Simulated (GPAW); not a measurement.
Records of electronic-structure calculations.

```json
{"subject": "A Zn chain with an H atom on top of one atom: converging a transmission", "lattice_ang": [[9.0, 0.0, 0.0], [0.0, 9.0, 0.0], [0.0, 0.0, 33.8]], "atoms": [["Zn", 0.5, 0.5, 0.0385], ["Zn", 0.5, 0.5, 0.1154], ["Zn", 0.5, 0.5, 0.1923], ["Zn", 0.5, 0.5, 0.2692], ["Zn", 0.5, 0.5, 0.3462], ["Zn", 0.5, 0.5, 0.4231], ["Zn", 0.5, 0.5, 0.5], ["H", 0.6567, 0.5, 0.5], ["Zn", 0.5, 0.5, 0.5769], ["Zn", 0.5, 0.5, 0.6538], ["Zn", 0.5, 0.5, 0.7308], ["Zn", 0.5, 0.5, 0.8077], ["Zn", 0.5, 0.5, 0.8846], ["Zn", 0.5, 0.5, 0.9615]], "method": "GPAW LCAO, PAW setups; Landauer transmission from Green's functions with principal layers (ASE), zero bias (and 1 further level or step)", "program": "GPAW 26.7.0", "settings_of_one_run": "DZP basis, PBE, grid spacing 0.2 Å, smearing width 0.1 eV, energies (-3, 3, 0.075) eV, broadening 0.0001 eV, 1×1×3 SCF mesh, 11 k-points along the leads, period 10.4 Å, temperature 500 K, bias (0.1, 0.2, 0.5, 1, 1.5, 2) V", "cost": "17 runs, 16 min in all on 2 threads of Intel Xeon Platinum 8488C (Sapphire Rapids), shared host (the runs of this entry)", "notes": "The geometry was built from estimated bond lengths and not relaxed, so the numbers describe this model structure. The run had no spin polarisation, so a magnetic state, which chains and small molecules with open shells often have, wasn’t tested. The currents use the zero-bias T(E) throughout, which holds only while the bias is small against the distance to the nearest feature. Within about eight thermal energies of the Fermi level ln T(E) bends sharply from one computed energy to the next, or the lead’s channel count changes, so the thermal averages, above all the thermopower, rest on an interpolation that may be rough.", "results": {"conductance_at_the_base_settings": "0.751 G₀", "range_over_the_k_points_along_the_lead_2_to_30": "0.715 to 0.751 G₀", "range_over_the_width_of_the_vacuum_box_5_to_13_a": "1.5e-4 to 0.783 G₀", "range_over_the_lead_periods_between_scatterer_and_principal_layer_0_to_6": "0.490 to 0.751 G₀", "range_over_the_k_points_along_the_junction_cell_1_to_6": "0.737 to 0.831 G₀"}}
```

[Logs are printed without paths, hosts, clocks, repeated set-up lines and the standing remarks that a program may print on its own settings, such as how far it seeks lower states.]

[Hosts, paths, dates, database ids (printed as entryN), source tags and the programs' standing remarks are cut or masked in the printed files.]
